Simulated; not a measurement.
# Gaps and decay in ZnSe/CdS stacks

Aim: gap, minibands and decay constants of ZnSe/CdS superlattices of several periods. The crystals are ZnSe zinc blende(001) and CdS zinc blende(001), on a common net of side 4.059 Å (+0.0 % and -3.4 % against typed lattice constants near PBE's). Layer spacings come from each crystal relaxed along the normal on that net, and the joins take bond lengths estimated from both crystals. The stacks are then relaxed. The first steps treat the bulk crystals alone. LDA has lattice constants of its own, so the true strain differs.

Program: an electronic-structure code. Level of theory: LDA DFT, plane waves, PAW files, in the first sound run; inputs show where later runs differ. Results are calculated unless marked as measured.

### Step 1. The starting structure

Symmetry: F-43m, No. 216, cubic system. The conventional cell has a = 5.740 Å, b = 5.740 Å, c = 5.740 Å, α = 90.00°, β = 90.00°, γ = 90.00°. Nearest to Zn lie 4 Se at 2.49 Å. Nearest to Se lie 4 Zn at 2.49 Å. Farther neighbours and most contacts between anions are not listed.

### Step 2. Relaxing along the normal, strain 0.0001, crystal ZnSe zinc blende(001)

The crystal is held to the common net and relaxed along the normal.

input.yaml reads:

```yaml
crystal:
  lattice:
    - [4.059, 0.0, 0.0]
    - [0.0, 4.059, 0.0]
    - [0.0, 0.0, 5.7397950052]
  atoms:
    - { symbol: Zn, position: [0.0, 0.0, 0.0] }
    - { symbol: Se, position: [0.5, 0.0, 0.25] }
    - { symbol: Zn, position: [0.5, 0.5, 0.5] }
    - { symbol: Se, position: [0.0, 0.5, 0.75] }
kpoints:
  mp_grid: { grid: [6, 6, 4] }
scf:
  occupations: { method: fixed }
  max_iter: 120
hamiltonian:
  xc: lda
output: {}
relax:
  f_tol: 0.01
  max_steps: 40
  cell: { fix: [a, b, angles] }
```

Launch:

```console
dft run input.yaml --threads 4 --pin off --max-ram 10240MiB --backend cpu --events-out ev --progress --plain --runs-dir out
```

Numbers of over 12 decimals in the logs are rounded to 6 here.

Log:

```text
Engine: dft, aarch64-unknown-linux-gnu
Pseudopotentials: kind: paw
Pseudopotential: Zn, paw, valence charge 12, recommended cutoff 420 eV (normal), Zn.paw
Pseudopotential: Se, paw, valence charge 16, recommended cutoff 420 eV (normal), Se.paw
Functional definition: SPW92
  exchange = slater_x
  correlation = pw_c
Crystal: 4 atoms, lattice volume = 94.566 Å³
Basis set: ecut = 420 eV, 1875 PW (Γ)
Bands: 34, of which v1, the nominal top of the filled ones, is band 28 counted from 1 (27 counted from 0)
Symmetry: 16 space group operations
Space group: I-4m2 (ITA 119), of the structure as read, at distance tolerance 4.6e-5 Å
k-points: 30 of 144 (time reversal used)
Non-local potential: Zn, projectors of the file, l = 0: 2, l = 1: 2, l = 2: 3, l = 3: 1
Non-local potential: Se, projectors of the file, l = 0: 2, l = 1: 2, l = 2: 3, l = 3: 1
PAW form: soft (Blöchl's): semilocal exchange-correlation on the pseudo side does not see the compensation charge
PAW frozen core: Zn, regenerated for the run's functional, and the local potential with it (the file was generated under x = pbe(κ = 0.804, μ = 0.219515), c = pbe(β = 0.066725))
PAW frozen core: Se, regenerated for the run's functional, and the local potential with it (the file was generated under x = pbe(κ = 0.804, μ = 0.219515), c = pbe(β = 0.066725))
PAW one-centre angular grid: Zn, 590 points (default); XC on 64 Gauss nodes
PAW one-centre angular grid: Se, 590 points (default); XC on 64 Gauss nodes
Initial density: superposition of atomic densities (neutral atoms: chi_scale 0, normalization atom), corrected by the library's trained network
Initial wavefunctions: pseudopotential atomic-orbital guess
Functional: x = slater, c = lda
SCF iter   1: F=—  HF=-17261.552370 eV  |F-HF|=—  |Δ(HF+E_count)|=         —  Δρ=5.26e-3  dr2=1.67e-2  ethr=1.77e-3  ⟨swp⟩=4.9  Hψ=3764  notcnv=0  defer=111
preconditioner: auto → Resta (q_TF=auto, 2.500 Å⁻¹)  ε∞=5.4  [insulator: Δε(μ)=0.841 eV  Ē_g=10.912 eV  n_scr=28 (ndim 8)  ℏωp=22.9 eV  f_vac=0.131  ε∞_Penn≈5.4]
SCF iter   2: F=—  HF=-17261.548062 eV  |F-HF|=—  |Δ(HF+E_count)|=   4.31e-3  Δρ=2.47e-3  dr2=4.91e-3  ethr=2.98e-5  ⟨swp⟩=2.0  Hψ=1800  notcnv=0  defer=120
SCF iter   3: F=—  HF=-17261.547423 eV  |F-HF|=—  |Δ(HF+E_count)|=   6.39e-4  Δρ=1.65e-3  dr2=1.31e-3  ethr=8.76e-6  ⟨swp⟩=2.0  Hψ=1505  notcnv=0  defer=90
automatic band count: iteration 3 solves 33 bands in place of 34: the levels show a gap, and the empty bands left out lie too high to hold charge; the band table lists the bands solved (type scf.n_extra_bands for more)
SCF iter   4: F=—  HF=-17261.546964 eV  |F-HF|=—  |Δ(HF+E_count)|=   4.59e-4  Δρ=3.13e-4  dr2=8.69e-5  ethr=2.34e-6  ⟨swp⟩=2.0  Hψ=1503  notcnv=0  defer=88
SCF iter   5: F=—  HF=-17261.546972 eV  |F-HF|=—  |Δ(HF+E_count)|=   7.46e-6  Δρ=1.19e-4  dr2=1.61e-5  ethr=1.55e-7  ⟨swp⟩=2.0  Hψ=1259  notcnv=0  defer=27
SCF iter   6: F=—  HF=-17261.546979 eV  |F-HF|=—  |Δ(HF+E_count)|=   7.19e-6  Δρ=2.05e-5  dr2=5.82e-7  ethr=2.87e-8  ⟨swp⟩=2.1  Hψ=1110  notcnv=0  defer=27
SCF iter   7: F=-17261.546979 eV  HF=-17261.546979 eV  |F-HF|=6.67e-9  |Δ(HF+E_count)|=   2.89e-7  Δρ=4.84e-6  dr2=2.33e-8  ethr=1.79e-10  ⟨swp⟩=4.1  Hψ=3636  notcnv=0
SCF 1 converged in 7 iterations: F = -17261.546979 eV  dr2 = 2.33e-8
  greatest PAW one-centre occupation: 1.000 electrons in one spin orbital (limit 2), on the Se atom at site 3 (counted from 0), in its partial waves of l = 2
relax step   1: F+E_penalty+E_count = -17261.54697924 eV  Δ(F+E_penalty+E_count) = +0.000e0 eV  max|allowed force component| = 1.249e-16 eV/Å  Δτ_max = 0.0000 Å  P = -5.330 GPa  Ω = 94.566 Å³  fix = [a, b, alpha, beta, gamma]  reactions: a -5.315, b -5.315 GPa  (7 SCF iters, dr2 threshold 1.00e-7 eV, accepted)
Crystal: 4 atoms, lattice volume = 89.956 Å³
Basis set: ecut = 420 eV, 1811 PW (Γ)
Initial density: handed on by an earlier stage of this run
Initial wavefunctions: those handed on with the density
iter 1 solved again at ethr=7.68e-6 eV; its pass at ethr=3.10e-3 eV (dr2=4.30e-3 eV) is discarded
SCF iter   1: F=—  HF=-17261.650174 eV  |F-HF|=—  |Δ(HF+E_count)|=         —  Δρ=2.29e-3  dr2=4.29e-3  ethr=7.68e-6  ⟨swp⟩=2.4  Hψ=5803  notcnv=0  defer=57
automatic band count: iteration 1 solves 32 bands in place of 34: the levels show a gap, and the empty bands left out lie too high to hold charge; the band table lists the bands solved (type scf.n_extra_bands for more)
preconditioner: auto → Resta (q_TF=auto, 2.521 Å⁻¹)  ε∞=6.2  [insulator: Δε(μ)=0.966 eV  Ē_g=10.325 eV  n_scr=28 (ndim 8)  ℏωp=23.5 eV  f_vac=0.097  ε∞_Penn≈6.2]
SCF iter   2: F=—  HF=-17261.649414 eV  |F-HF|=—  |Δ(HF+E_count)|=   7.60e-4  Δρ=1.49e-3  dr2=1.81e-3  ethr=7.66e-6  ⟨swp⟩=2.0  Hψ=1020  notcnv=0  defer=60
SCF iter   3: F=—  HF=-17261.649322 eV  |F-HF|=—  |Δ(HF+E_count)|=   9.13e-5  Δρ=8.67e-4  dr2=4.56e-4  ethr=3.23e-6  ⟨swp⟩=2.3  Hψ=1524  notcnv=0  defer=60
SCF iter   4: F=—  HF=-17261.648983 eV  |F-HF|=—  |Δ(HF+E_count)|=   3.40e-4  Δρ=1.92e-4  dr2=2.87e-5  ethr=8.14e-7  ⟨swp⟩=2.0  Hψ=1545  notcnv=0  defer=59
SCF iter   5: F=—  HF=-17261.648986 eV  |F-HF|=—  |Δ(HF+E_count)|=   3.55e-6  Δρ=5.78e-5  dr2=2.12e-6  ethr=5.12e-8  ⟨swp⟩=2.0  Hψ=1499  notcnv=0
SCF iter   6: F=—  HF=-17261.648985 eV  |F-HF|=—  |Δ(HF+E_count)|=   6.97e-7  Δρ=1.51e-5  dr2=1.96e-7  ethr=7.14e-10  ⟨swp⟩=5.0  Hψ=4413  notcnv=0
SCF iter   7: F=-17261.648985 eV  HF=-17261.648985 eV  |F-HF|=1.01e-8  |Δ(HF+E_count)|=   3.37e-8  Δρ=1.01e-5  dr2=8.19e-8  ethr=3.51e-10  ⟨swp⟩=5.0  Hψ=4009  notcnv=0
SCF 2 converged in 7 iterations: F = -17261.648985 eV  dr2 = 8.19e-8
relax step   2: F+E_penalty+E_count = -17261.64898540 eV  Δ(F+E_penalty+E_count) = -1.020e-1 eV  max|allowed force component| = 1.188e-16 eV/Å  Δτ_max = 0.0000 Å  P = -2.763 GPa  Ω = 89.956 Å³  energy of the carried Pulay correction = +1.139e-3 eV  fix = [a, b, alpha, beta, gamma]  reactions: a -3.357, b -3.357 GPa  (7 SCF iters, dr2 threshold 4.00e-7 eV, accepted)
Crystal: 4 atoms, lattice volume = 88.035 Å³
Basis set: ecut = 420 eV, 1721 PW (Γ)
iter 1 solved again at ethr=1.72e-6 eV; its pass at ethr=3.10e-3 eV (dr2=9.65e-4 eV) is discarded
SCF iter   1: F=—  HF=-17261.658424 eV  |F-HF|=—  |Δ(HF+E_count)|=         —  Δρ=9.91e-4  dr2=7.58e-4  ethr=1.72e-6  ⟨swp⟩=3.0  Hψ=5671  notcnv=0  defer=60
automatic band count: iteration 1 solves 32 bands in place of 34: the levels show a gap, and the empty bands left out lie too high to hold charge; the band table lists the bands solved (type scf.n_extra_bands for more)
preconditioner: auto → Resta (q_TF=auto, 2.530 Å⁻¹)  ε∞=6.2  [insulator: Δε(μ)=0.998 eV  Ē_g=10.403 eV  n_scr=28 (ndim 8)  ℏωp=23.7 eV  f_vac=0.092  ε∞_Penn≈6.2]
SCF iter   2: F=—  HF=-17261.658293 eV  |F-HF|=—  |Δ(HF+E_count)|=   1.31e-4  Δρ=6.40e-4  dr2=3.31e-4  ethr=1.35e-6  ⟨swp⟩=1.1  Hψ=962  notcnv=0  defer=58
SCF iter   3: F=—  HF=-17261.658262 eV  |F-HF|=—  |Δ(HF+E_count)|=   3.06e-5  Δρ=3.04e-4  dr2=5.44e-5  ethr=5.91e-7  ⟨swp⟩=2.0  Hψ=1549  notcnv=0  defer=59
SCF iter   4: F=—  HF=-17261.658219 eV  |F-HF|=—  |Δ(HF+E_count)|=   4.28e-5  Δρ=8.76e-5  dr2=5.33e-6  ethr=9.71e-8  ⟨swp⟩=3.7  Hψ=1853  notcnv=0  defer=59
SCF iter   5: F=—  HF=-17261.658220 eV  |F-HF|=—  |Δ(HF+E_count)|=   7.81e-7  Δρ=2.04e-5  dr2=4.36e-7  ethr=9.51e-9  ⟨swp⟩=2.0  Hψ=1515  notcnv=0  defer=59
SCF iter   6: F=-17261.658220 eV  HF=-17261.658220 eV  |F-HF|=3.69e-9  |Δ(HF+E_count)|=   3.77e-8  Δρ=7.92e-6  dr2=6.54e-8  ethr=7.14e-10  ⟨swp⟩=5.0  Hψ=4296  notcnv=0
SCF 3 converged in 6 iterations: F = -17261.658220 eV  dr2 = 6.54e-8
relax step   3: F+E_penalty+E_count = -17261.65821995 eV  Δ(F+E_penalty+E_count) = -9.235e-3 eV  max|allowed force component| = 4.033e-17 eV/Å  Δτ_max = 0.0000 Å  P = -1.485 GPa  Ω = 88.035 Å³  energy of the carried Pulay correction = +1.630e-3 eV  fix = [a, b, alpha, beta, gamma]  reactions: a -2.292, b -2.292 GPa  (6 SCF iters, dr2 threshold 4.00e-7 eV, accepted)
[...]
relax step   4: F+E_penalty+E_count = -17261.65824070 eV  Δ(F+E_penalty+E_count) = -2.076e-5 eV  max|allowed force component| = 7.806e-17 eV/Å  Δτ_max = 0.0000 Å  P = -1.587 GPa  Ω = 88.182 Å³  energy of the carried Pulay correction = +1.592e-3 eV  fix = [a, b, alpha, beta, gamma]  reactions: a -2.380, b -2.380 GPa  (4 SCF iters, dr2 threshold 4.26e-8 eV, accepted)
Initial wavefunctions: pseudopotential atomic-orbital guess (no wavefunctions were taken with the density)
iter 1 solved again at ethr=4.34e-8 eV; its pass at ethr=3.10e-3 eV (dr2=2.43e-5 eV) is discarded
SCF iter   1: F=—  HF=-17261.656881 eV  |F-HF|=—  |Δ(HF+E_count)|=         —  Δρ=8.86e-5  dr2=1.22e-6  ethr=4.34e-8  ⟨swp⟩=3.0  Hψ=6722  notcnv=0  defer=120
preconditioner: auto → Resta (q_TF=auto, 2.529 Å⁻¹)  ε∞=5.5  [insulator: Δε(μ)=0.992 eV  Ē_g=11.230 eV  n_scr=28 (ndim 8)  ℏωp=23.7 eV  f_vac=0.099  ε∞_Penn≈5.5]
SCF iter   2: F=—  HF=-17261.656881 eV  |F-HF|=—  |Δ(HF+E_count)|=   1.33e-7  Δρ=8.14e-5  dr2=2.38e-6  ethr=2.18e-9  ⟨swp⟩=2.0  Hψ=1801  notcnv=0  defer=89
SCF iter   3: F=—  HF=-17261.656881 eV  |F-HF|=—  |Δ(HF+E_count)|=   7.50e-8  Δρ=2.08e-5  dr2=1.01e-7  ethr=2.18e-9  ⟨swp⟩=2.0  Hψ=1400  notcnv=0  defer=90
SCF iter   4: F=—  HF=-17261.656880 eV  |F-HF|=—  |Δ(HF+E_count)|=   1.65e-7  Δρ=4.35e-6  dr2=1.63e-8  ethr=1.80e-10  ⟨swp⟩=2.0  Hψ=1501  notcnv=0  defer=89
SCF iter   5: F=—  HF=-17261.656880 eV  |F-HF|=—  |Δ(HF+E_count)|=   5.08e-9  Δρ=2.11e-6  dr2=1.92e-9  ethr=2.91e-11  ⟨swp⟩=2.0  Hψ=1801  notcnv=0  defer=89
SCF iter   6: F=—  HF=-17261.656880 eV  |F-HF|=—  |Δ(HF+E_count)|=   3.77e-9  Δρ=5.14e-7  dr2=1.57e-10  ethr=3.44e-12  ⟨swp⟩=2.5  Hψ=1749  notcnv=0  defer=89
SCF iter   7: F=-17261.656880 eV  HF=-17261.656880 eV  |F-HF|=1.09e-11  |Δ(HF+E_count)|=  3.64e-11  Δρ=1.07e-7  dr2=1.41e-11  ethr=1.00e-12  ⟨swp⟩=4.9  Hψ=3909  notcnv=0
SCF 5 converged in 7 iterations: F = -17261.656880 eV  dr2 = 1.41e-11
relax step   5: F+E_penalty+E_count = -17261.65688048 eV  Δ(F+E_penalty+E_count) = +1.360e-3 eV  max|allowed force component| = 8.066e-17 eV/Å  Δτ_max = 0.0000 Å  P = -1.591 GPa  Ω = 88.182 Å³  fix = [a, b, alpha, beta, gamma]  reactions: a -2.379, b -2.379 GPa  stress off target by 1.39e-2 GPa on what of the cell is left free  SCF on the basis re-selected at this cell (its energy is not comparable with the rows above)  (7 SCF iters)
basis re-selected at this cell: Δ(F+E_penalty+E_count) = +1.360e-3 eV, ΔP = -0.003 GPa vs the last step (what re-selecting the basis moved, of the pressure what is left beyond the Pulay correction that the steps carried, after the strain that the cell walked since its last selection, with what the two solves' SCF thresholds leave and, on support functions, any second-order correction that the steps lacked; it is no measure of the basis error at this ecutwfc). The dense FFT grid was sized anew with the basis: this SCF ran on 30×30×36 points, the steps before it on 30×30×40, so part of this shift can come from that change (see relax.cell in the input reference). [rest of the remark cut]
SCF converged after 7 iterations
Free energy (F): -17261.656880 eV
Harris-Foulkes:  -17261.656880 eV  (|F-HF|=1.09e-11)
Internal energy: -17261.656880 eV  (E = F + TS)
E sigma→0 (E₀):  -17261.656880 eV
Fermi energy:    7.043778 eV
--- Per-component energies (eV) ---
  E_band       = -768.395262
  E_kinetic    = 503.065238
  E_local      = -8704.034934  (includes V_loc(G=0)·N_el)
  E_nonlocal   = 55.138774
  E_hartree    = 4025.592601
  E_xc         = -478.790635
  E_vxc        = -304.794284  (∫ρ·V_xc dr)
  E_paw        = -7166.433486  (= ΣΔE_a)
  E_vpaw       = -368.953686  (= ΣTr[D̂ρ^β])
  E_aug_tail   = -0.001875  (compensation charges beyond the density's cutoff)
  E_ewald      = -5503.741570
  E_core_change = 7.549007  (= ΣΔE_core)
  E_smearing   = -0.000000  (= −TS)
  E_closure    = -0.000000  (closes the sum)
  Σ components = -17261.656880   (vs F -17261.656880, Δ=0.00e0)
--- Forces (eV/Å), atoms counted from 1 ---
  atom   1  Zn    -0.00000000     0.00000000     0.00000000
  atom   2  Se     0.00000000    -0.00000000    -0.00000000
  atom   3  Zn    -0.00000000     0.00000000     0.00000000
  atom   4  Se     0.00000000    -0.00000000     0.00000000
  max |Σ_I F_I| component: 2.19e-16 eV/Å
--- Stress (GPa, compression-positive) ---
       -2.379083       0.000000       0.000000
        0.000000      -2.379083      -0.000000
        0.000000       0.000000      -0.013868
  P = ⅓ Tr σ = -1.5907 GPa (-15.907 kbar)
--- Relaxed structure (4 steps of the walk, 4 accepted, 1 SCFs on fresh bases) ---
  F+E_penalty+E_count = -17261.65688048 eV   max|allowed force component| = 8.066e-17 eV/Å   (the final SCF, on the basis selected at the relaxed cell)
  cell:  # Å, volume = 88.1817 Å³
    - [4.059, 0, 0]
    - [0, 4.059, 0]
    - [0, 0, 5.352301]
  atoms:
    - { symbol: Zn, position: [0, 0, 0] }
    - { symbol: Se, position: [0.5, 0, 0.25] }
    - { symbol: Zn, position: [0.5, 0.5, 0.5] }
    - { symbol: Se, position: [0, 0.5, 0.75] }
```

It took 11 s on 4 threads of Arm Neoverse V1, shared host; peak memory 0.39 GiB; 41 s of CPU time.

Relaxation path:

```csv
step,energy less that of the first step (eV),largest force component (eV/Å),pressure (GPa),volume (Å³)
1,0.0000,0.0000,-5.33,94.57
2,-0.1020,0.0000,-2.76,89.96
3,-0.1112,0.0000,-1.48,88.03
4,-0.1113,0.0000,-1.59,88.18
5*,-0.1099,0.0000,-1.59,88.18
```

Relaxation steps marked * repeat the geometry before them on a plane-wave basis chosen anew for their cell, so energy and pressure can jump there.

Forces are held to the 16 operations that the run works with; a distortion that breaks them can't arise in this run.

| cell as run | before | after | change |
| --- | --- | --- | --- |
| a (Å) | 4.059 | 4.059 | +0.0 % |
| b (Å) | 4.059 | 4.059 | +0.0 % |
| c (Å) | 5.740 | 5.352 | -6.8 % |
| volume (Å³/atom) | 23.64 | 22.05 | -6.8 % |

Final coordinates:

```cif
data_structure
_symmetry_space_group_name_H-M 'P 1'
_symmetry_Int_Tables_number 1
_cell_length_a 4.0590
_cell_length_b 4.0590
_cell_length_c 5.3523
_cell_angle_alpha 90.000
_cell_angle_beta 90.000
_cell_angle_gamma 90.000
_cell_volume 88.18
loop_
_atom_site_label
_atom_site_type_symbol
_atom_site_fract_x
_atom_site_fract_y
_atom_site_fract_z
_atom_site_occupancy
Zn1 Zn 0.00000 0.00000 0.00000 1
Se2 Se 0.50000 0.00000 0.25000 1
Zn3 Zn 0.50000 0.50000 0.50000 1
Se4 Se 0.00000 0.50000 0.75000 1
```

Numbers from this step:

```
free energy  : -17261.6569 eV
Fermi energy : 7.044 eV
pressure     : -1.591 GPa
```

### Step 3. Band edges, strain 0.0001, crystal ZnSe zinc blende(001)

The band edges of this cell are searched, off the mesh as well.

Edit input.yaml of step 2 so:

```diff
@@ -4,3 +4,3 @@
     - [0.0, 4.059, 0.0]
-    - [0.0, 0.0, 5.7397950052]
+    - [0.0, 0.0, 5.3523006832]
   atoms:
@@ -12,2 +12,3 @@
   mp_grid: { grid: [6, 6, 4] }
+  band_path: { path: [VBM, CBM], npoints: 24 }
 scf:
@@ -17,6 +18,7 @@
   xc: lda
-output: {}
-relax:
-  f_tol: 0.01
-  max_steps: 40
-  cell: { fix: [a, b, angles] }
+output:
+  eigenvalues: true
+checkpoint:
+  write: ZnSe.run
+  compress: false
+  write_wavefunctions: false
```

Log:

```text
[...]
Crystal: 4 atoms, lattice volume = 88.182 Å³
Basis set: ecut = 420 eV, 1721 PW (Γ)
Bands: 34, of which v1, the nominal top of the filled ones, is band 28 counted from 1 (27 counted from 0)
Symmetry: 16 space group operations
[...]
k-points: 30 of 144 (time reversal used)
[...]
SCF iter   1: F=—  HF=-17261.661748 eV  |F-HF|=—  |Δ(HF+E_count)|=         —  Δρ=5.30e-3  dr2=1.40e-2  ethr=1.77e-3  ⟨swp⟩=4.9  Hψ=3770  notcnv=0  defer=110
[...]
SCF iter   8: F=-17261.656880 eV  HF=-17261.656880 eV  |F-HF|=7.28e-10  |Δ(HF+E_count)|=   4.40e-8  Δρ=1.28e-6  dr2=1.63e-9  ethr=9.41e-11  ⟨swp⟩=3.7  Hψ=2390  notcnv=0
SCF 1 converged in 8 iterations: F = -17261.656880 eV  dr2 = 1.63e-9
[...]
NSCF: frozen V_eff on 40 k-points
[...]
SCF converged after 8 iterations
Free energy (F): -17261.656880 eV
[...]
Internal energy: -17261.656880 eV  (E = F + TS)
E sigma→0 (E₀):  -17261.656880 eV
Fermi energy:    7.043779 eV
[...]
--- Band table (eV; the first three rows and the last of 30) ---
  k-point 0: bands = [... 24 lower, 4.3351, 6.8126, 6.8126, 7.0438, 8.0357, 9.4482, 9.7735, 12.6146, ... 2 higher]
  k-point 1: bands = [... 24 lower, 4.6279, 5.6004, 6.3300, 6.3300, 9.6314, 9.6363, 10.2934, 11.7054, ... 2 higher]
  k-point 2: bands = [... 24 lower, 5.3963, 5.3963, 5.3963, 5.3963, 10.3651, 10.3651, 10.9415, 10.9415, ... 2 higher]
  k-point 29: bands = [... 24 lower, 4.0121, 4.0121, 4.0162, 4.0162, 12.5963, 12.5963, 12.8286, 12.8286, ... 2 higher]
```

Run time: 9.8 s. Hardware: 4 threads; peak memory 0.38 GiB; 37 s of CPU time.

This step gave:

* gap on the k-mesh: 0.9919 eV
* gap on path: 0.9919 eV, by band count; negative where bands overlap
* edge places on path: 0, 0 1/A along the path

Levels at VBM (eV): -6.93, -6.93, -6.91, -6.90, -6.66, -6.66, -6.55, -6.53, -6.48, -6.29, -4.82, -2.71, -2.71, -0.23, -0.23, 0.00, 0.99, 2.40, 2.73, 5.57, 5.60, 5.60.

The searched edges give 0.992 eV, as on the mesh.

(Part 1 of 5 ends here.)

[Logs are printed without paths, hosts, clocks, repeated set-up lines and the standing remarks that a program may print on its own settings, such as how far it seeks lower states.]

[Hosts, paths, dates, database ids (printed as entryN), source tags and the programs' standing remarks are cut or masked in the printed files.]
